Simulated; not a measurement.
## What other settings do to the phonons of BeH2 (model cell, started as rutile)

Aim: a phonon run on BeH2 (model cell, started as rutile) at the usual settings, then tests of other inputs against it.

Program: an electronic-structure code. Level of theory: DFT PBEsol, scalar-relativistic, plane waves, PAW. Results are calculated unless marked as measured.

Report form: the programs' logs are mostly left out.

The structure was built from a prototype and need not be the compound's stable phase.

### 1. Starting point

Symmetry: P4_2/mnm, No. 136, tetragonal system. Conventional cell: a = 3.809 Å, b = 3.809 Å, c = 2.302 Å, α = 90.00°, β = 90.00°, γ = 90.00°. Nearest to Be lie 6 H at 1.57 to 1.63 Å. H has 3 Be at 1.57 to 1.63 Å nearest. Farther neighbours are not listed.

### 2. Zone-centre response

The cell comes from relaxations at this level that are not shown. The zone centre comes first: it holds the modes that light can see, as far as symmetry allows. The response to a homogeneous field gives the Born charges and the dielectric tensor, and its change with displacement the Raman tensors.

input.yaml reads:

```yaml
crystal:
  lattice:
    - [3.8085336284, 0.0, 0.0]
    - [0.0, 3.8085336284, 0.0]
    - [0.0, 0.0, 2.3022577686]
  atoms:
    - { symbol: Be, position: [0.0, 0.0, 0.0] }
    - { symbol: Be, position: [0.5, 0.5, 0.5] }
    - { symbol: H, position: [0.3028526151, 0.3028526151, 0.0] }
    - { symbol: H, position: [0.6971473849, 0.6971473849, 0.0] }
    - { symbol: H, position: [0.8028526151, 0.1971473849, 0.5] }
    - { symbol: H, position: [0.1971473849, 0.8028526151, 0.5] }
kpoints:
  mp_grid: { grid: [6, 6, 8] }
hamiltonian:
  xc: pbesol
scf:
  occupations: { method: fixed }
output:
  eigenvalues: true
phonons:
  method: dfpt
  dielectric: true
  rigid_motions: translations
  raman: true
```

Command:

```console
$ dft run input.yaml --threads 8 --pin off --max-ram 14336MiB --backend cpu --events-out ev --progress --plain --runs-dir out
```

It took 20 s on 8 threads of Arm Neoverse V1, shared host; peak memory 0.76 GiB.

A gap read on the k-mesh alone can miss the band edges.

Numbers from this step:

```
gap on the k-mesh                                       : 3.342 eV
volume per atom                                         : 5.566 Å³
sum-rule residual before enforcement                    : 6.34e-5 eV/Å²
miss of the charge sum rule                             : 0.002366 e
estimated error of the dielectric tensor                : 0.02253
estimated error of the Born charges                     : 0.008458 e
point group                                             : 4/mmm
highest optical mode at the zone centre (no LO-TO term) : 1743 cm⁻¹
lowest optical zone-centre mode                         : 244.9 cm⁻¹
mean high-frequency dielectric constant                 : 6.450
largest Born charge (third of the trace)                : 1.988 e
mean static dielectric constant                         : 23.40
top of the zone-centre spectrum with the field          : 1743 cm⁻¹
```

Without the LO-TO term. Patterns of degenerate modes are one choice out of their space. Modes at Γ, with each element's share of the kinetic energy:

```
mode  frequency (cm⁻¹)  symmetry  Be %  H %
   1               0.0  acoustic    82   18
   2               0.0  acoustic    82   18
   3               0.0  acoustic    82   18
   4             244.9       B1u    98    2
   5             396.0        Eu    79   21
   6             396.0        Eu    79   21
   7             427.1       B1g     0  100
   8             685.6        Eu    31   69
   9             685.6        Eu    31   69
  10             911.9       A2g     0  100
  11             970.9       A2u    18   82
  12            1180.4        Eg     0  100
  13            1180.4        Eg     0  100
  14            1249.0       B1u     2   98
  15            1276.2        Eu     8   92
  16            1276.2        Eu     8   92
  17            1573.0       A1g     0  100
  18            1743.1       B2g     0  100
```

Displacements in mode 4 (244.9 cm⁻¹), the largest set to 1:
```
Be1  0.00  0.00  1.00
Be2  0.00  0.00 -1.00
H3   0.00  0.00 -0.32
H4   0.00  0.00 -0.32
H5   0.00  0.00  0.32
H6   0.00  0.00  0.32
```

Displacements in mode 11 (970.9 cm⁻¹), the largest set to 1:
```
Be1  0.00  0.00 -0.22
Be2  0.00  0.00 -0.22
H3   0.00  0.00  1.00
H4   0.00  0.00  1.00
H5   0.00  0.00  1.00
H6   0.00  0.00  1.00
```

Before it was imposed, the acoustic sum rule was missed by 6.3e-5 eV/Å² and the charge sum rule by 0.0024 e. Small misses are needed for a sound result but don't prove that mesh and cutoff are converged. The lowest optical mode is real, 245 cm⁻¹.

The log warns of the k mesh: “the force constants stand on the 6×6×8 k-mesh, whose period is 11.04 times the interband length at k = (-0.5000, -0.5000, -0.5000), direct gap 4.865 eV, under 14: take them and everything formed from them as unconverged”.

### 3. Response at finite wavevector

Stability and thermal properties need the whole zone. Linear response on a 2×2×4 q mesh gives force constants as far as a supercell of that size would, and the tensors from the zone-centre run are typed in so that the long-range dipole term is interpolated apart.

input.yaml, the sections that differ from step 2:

```yaml
phonons:
  method: dfpt
  qmesh: [2, 2, 4]
  temperatures: { t_max: 1000, t_step: 50 }
  qpath:
    path:
      - [[0.0, 0.0, 0.0], [0.0, 0.5, 0.0], [0.5, 0.5, 0.0], [0.0, 0.0, 0.0], [0.0, 0.0, 0.5], [0.0, 0.5, 0.5], [0.5, 0.5, 0.5], [0.0, 0.0, 0.5]]
      - [[0.0, 0.5, 0.0], [0.0, 0.5, 0.5]]
      - [[0.5, 0.5, 0.0], [0.5, 0.5, 0.5]]
    npoints: 10
  non_analytic_term:
    high_frequency_dielectric_tensor: [[6.4863, 0.0, 0.0], [0.0, 6.4863, 0.0], [0.0, 0.0, 6.3767]]
    born_effective_charges:
      - { species: Be, tensor: [[1.9575, 0.5636, 0.0], [0.5636, 1.9575, 0.0], [0.0, 0.0, 2.0492]] }
      - { species: Be, tensor: [[1.9575, -0.5636, 0.0], [-0.5636, 1.9575, 0.0], [0.0, 0.0, 2.0492]] }
      - { species: H, tensor: [[-0.9788, -0.4835, 0.0], [-0.4835, -0.9788, 0.0], [0.0, 0.0, -1.0246]] }
      - { species: H, tensor: [[-0.9788, -0.4835, 0.0], [-0.4835, -0.9788, 0.0], [0.0, 0.0, -1.0246]] }
      - { species: H, tensor: [[-0.9788, 0.4835, 0.0], [0.4835, -0.9788, 0.0], [0.0, 0.0, -1.0246]] }
      - { species: H, tensor: [[-0.9788, 0.4835, 0.0], [0.4835, -0.9788, 0.0], [0.0, 0.0, -1.0246]] }
    source: "zone-centre run at this cell"
# crystal, kpoints, hamiltonian, scf, output: as in step 2
```

It took 16 s on 8 threads; peak memory 0.47 GiB; 1.8 min of CPU time.

Numbers from this step:

* sum-rule residual before enforcement: 6.55e-5 eV/Å²
* lowest frequency on the path: 0 cm⁻¹
* highest frequency on the path or at a solved wavevector: 1743 cm⁻¹
* mean frequency: 892.8 cm⁻¹
* Debye temperature (second moment): 1880 K
* logarithmic mean frequency: 739.2 cm⁻¹
* lowest mode on the q mesh (acoustic modes at Γ apart): 181.2 cm⁻¹
* zero-point energy per atom: 166.0 meV
* heat capacity at 300 K: 9.42 J/(mol atoms K)
* vibrational entropy at 300 K: 6.479 J/(mol atoms K)

Frequencies (cm⁻¹) solved at each irreducible wavevector; negative means imaginary. Frequencies by wavevector, by row:

| q in reciprocal lattice units | star | mode 1 | mode 2 | mode 3 | mode 4 | mode 16 | mode 17 | mode 18 |
| --- | --- | --- | --- | --- | --- | --- | --- | --- |
| 0 0 0 | 1 | 0 | 0 | 0 | 244.9 | 1276 | 1573 | 1743 |
| 0 0 0.25 | 2 | 181.2 | 181.2 | 359.1 | 359.1 | 1457 | 1552 | 1699 |
| 0 0 -0.5 | 1 | 230.1 | 230.1 | 266.9 | 266.9 | 1407 | 1611 | 1611 |
| 0 -0.5 0 | 2 | 240.4 | 240.4 | 318.7 | 318.7 | 1408 | 1686 | 1686 |
| 0 -0.5 0.25 | 4 | 215.9 | 215.9 | 360.2 | 360.2 | 1434 | 1632 | 1632 |
| 0 -0.5 -0.5 | 2 | 211.8 | 211.8 | 281.6 | 281.6 | 1494 | 1580 | 1580 |
| -0.5 -0.5 0 | 1 | 232.5 | 232.5 | 233.7 | 233.7 | 1272 | 1703 | 1703 |
| -0.5 -0.5 0.25 | 2 | 247.3 | 247.3 | 403.2 | 403.2 | 1303 | 1670 | 1670 |
| -0.5 -0.5 -0.5 | 1 | 279.6 | 279.6 | 285.5 | 285.5 | 1359 | 1642 | 1642 |

Symmetry leaves 9 wavevectors to solve. The lowest mode among them, the acoustic zeros apart, lies at q = (0, 0, 0.25) and is real, 181 cm⁻¹.

### 4. Test: three SCF iterations

The change under test: three SCF iterations. The ground state may not be reached. Against the base run the input also has no typed dielectric and Born tensors and no q mesh.

input.yaml, the sections that differ from step 3:

```yaml
scf:
  occupations: { method: fixed }
  max_iter: 3
phonons:
  method: dfpt
# crystal, kpoints, hamiltonian, output: as in step 3
```

Run time: 0.41 s. Hardware: 8 threads; peak memory 0.32 GiB.

The program's message: “did not converge after 3 iterations: dr2 = 3.52e-6 (threshold 1.00e-10), under the density mixer `msr1`, which `scf.mixing.algorithm: auto` chose by the deck's other keys (type `scf.mixing.algorithm: …”

The fault put into the input: too few SCF iterations.

### 5. Test: SCF threshold 1e-07 eV

The change under test: SCF threshold 1e-07 eV. Left out, the threshold of a response run is 1e-10 eV or tighter, since second derivatives need a tighter ground state than energies do; the typed value is looser. Against the base run the input also has a 2×2×2 q mesh and its own field response in place of the typed tensors.

input.yaml, the sections that differ from step 4:

```yaml
scf:
  occupations: { method: fixed }
  convergence: { dr2_threshold: 1.0e-07 }
phonons:
  method: dfpt
  dielectric: true
  rigid_motions: translations
  qmesh: [2, 2, 2]
  temperatures: { t_max: 1000, t_step: 50 }
  qpath:
    path:
      - [[0.0, 0.0, 0.0], [0.0, 0.5, 0.0], [0.5, 0.5, 0.0], [0.0, 0.0, 0.0], [0.0, 0.0, 0.5], [0.0, 0.5, 0.5], [0.5, 0.5, 0.5], [0.0, 0.0, 0.5]]
      - [[0.0, 0.5, 0.0], [0.0, 0.5, 0.5]]
      - [[0.5, 0.5, 0.0], [0.5, 0.5, 0.5]]
    npoints: 10
# crystal, kpoints, hamiltonian, output: as in step 4
```

Wall time 15 s (8 threads); peak memory 0.49 GiB; 98 s of CPU time.

This step gave:

| Item | Value |
| --- | --- |
| sum-rule residual before enforcement | 6.34e-5 eV/Å² |
| miss of the charge sum rule | 0.001034 e |
| estimated error of the dielectric tensor | 0.01935 |
| estimated error of the Born charges | 0.01796 e |
| mean high-frequency dielectric constant | 6.449 |
| mean static dielectric constant | 23.41 |
| lowest mode on the q mesh (acoustic modes at Γ apart) | 211.8 cm⁻¹ |
| highest frequency at a solved wavevector (no LO-TO term at Γ) | 1743 cm⁻¹ |

Frequencies (cm⁻¹) solved at each irreducible wavevector; negative means imaginary. Frequencies by wavevector, by row:

| q in reciprocal lattice units | star | mode 1 | mode 2 | mode 3 | mode 4 | mode 16 | mode 17 | mode 18 |
| --- | --- | --- | --- | --- | --- | --- | --- | --- |
| 0 0 0 | 1 | 0 | 0 | 0 | 244.9 | 1276 | 1573 | 1743 |
| 0 0 -0.5 | 1 | 230.1 | 230.1 | 266.9 | 266.9 | 1407 | 1611 | 1611 |
| 0 -0.5 0 | 2 | 240.4 | 240.4 | 318.7 | 318.7 | 1408 | 1686 | 1686 |
| 0 -0.5 -0.5 | 2 | 211.8 | 211.8 | 281.6 | 281.6 | 1494 | 1580 | 1580 |
| -0.5 -0.5 0 | 1 | 232.5 | 232.5 | 233.7 | 233.7 | 1272 | 1703 | 1703 |
| -0.5 -0.5 -0.5 | 1 | 279.6 | 279.6 | 285.5 | 285.5 | 1359 | 1642 | 1642 |

Without the LO-TO term. Patterns of degenerate modes are one choice out of their space. Modes at Γ, with each element's share of the kinetic energy:

(Unchanged from step 2.)

With SCF threshold 1e-07 eV the modes at Γ move by less than 0.1 cm⁻¹. The program converged the ground state far past the typed threshold, as a response run does, so the frequencies hardly move; the sum-rule residuals can still show it.

The log warns of the k mesh: “the force constants stand on the 6×6×8 k-mesh, whose period is 11.04 times the interband length at k = (-0.5000, -0.5000, -0.5000), direct gap 4.865 eV, under 14: take them and everything formed from them as unconverged”.

### 6. Outcome

```json
{"highest optical mode at the zone centre (no LO-TO term), base": "1743 cm⁻¹", "lowest optical zone-centre mode, base": "245 cm⁻¹", "highest optical mode at the zone centre (no LO-TO term), SCF threshold 1e-07 eV": "1743 cm⁻¹", "lowest optical zone-centre mode, SCF threshold 1e-07 eV": "245 cm⁻¹"}
```

With three SCF iterations the run did not converge: too few SCF iterations. With SCF threshold 1e-07 eV the modes at Γ move by less than 0.1 cm⁻¹. The program converged the ground state far past the typed threshold, as a response run does, so the frequencies hardly move; the sum-rule residuals can still show it. With the field response the log warns that the k mesh is coarse for the force constants too, so the frequencies may not be converged. The q mesh stands for a supercell only 7.6 Å across, so branches between the solved wavevectors are rough. The program warns that the interpolation holds no quadrupole term, so branches close to Γ can be off in this crystal. The starting cell was built on a prototype and not taken from a measurement, so the phase need not exist. These are harmonic frequencies at zero temperature: anharmonic shifts, linewidths and thermal expansion are left out.

[Logs are printed without paths, hosts, clocks, repeated set-up lines and the standing remarks that a program may print on its own settings, such as how far it seeks lower states.]

[Hosts, paths, dates, database ids (printed as entryN), source tags and the programs' standing remarks are cut or masked in the printed files.]
